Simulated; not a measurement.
## Structural relaxation of random wurtzite alloy of AlN and GaN (72 atoms)

The cell holds 72 atoms: 18 Ga, 36 N and 18 Al. Cell: a = 9.451 Å, b = 9.452 Å, c = 10.167 Å, α = 90.0°, β = 90.0°, γ = 120.0°. It derives from AlN (wurtzite) and GaN, repeated 3×3×2. wurtzite AlN, 3 x 3 x 2 conventional cells, 18 of 36 Al sites given to Ga at random (x = 0.500), lattice by Vegard's rule (a = 3.151 A, c = 5.083 A), displaced by a Gaussian of 0.02 A; then relaxed.

```
method                                           : Kohn-Sham DFT, PBE, PAW (set soft_2), plane waves
program                                          : unnamed code
settings of one run                              : cutoff 420 eV, 1×1×1 k-mesh, Fermi-Dirac occupations, smearing width 0.05 eV
cost                                             : 4 runs, 1.8 min in all on 4 threads of Arm Neoverse N1, shared host (the runs of this entry)
notes                                            : One k-point samples the zone, so gaps and level spacings can miss the band edges. The host structure and its lattice constant were typed by rule, without a check against the phase diagram. Only the Γ point is sampled, in a cell whose shortest periodic width is 8 Å.
energy change in the relaxation                  : -22.75 meV/atom
r.m.s. displacement                              : 0.053 Å
largest displacement                             : 0.102 Å
free energy per atom                             : -1272.9730 eV/atom
density                                          : 4.739 g/cm³
pressure                                         : 4.879 GPa
r.m.s. force component                           : 0.01501 eV/Å
spacing of highest filled and lowest empty level : 2.927 eV
wall time of the 4 DFT runs                      : 1.8 min
```

Relaxation lowers the energy by 22.7 meV/atom and moves atoms by 0.053 Å r.m.s.; the r.m.s. force component goes from 0.59 to 0.015 eV/Å, the pressure goes from 5.5 to 4.9 GPa, and the gap from 2.90 to 2.93 eV. By the final cutoffs no bond was broken or made. From the first step to the last the energy fell by 1.638 eV, and the largest move was 0.10 Å (N30).

[Logs are printed without paths, hosts, clocks, repeated set-up lines and the standing remarks that a program may print on its own settings, such as how far it seeks lower states.]

[Hosts, paths, dates, database ids (printed as entryN), source tags and the programs' standing remarks are cut or masked in the printed files.]
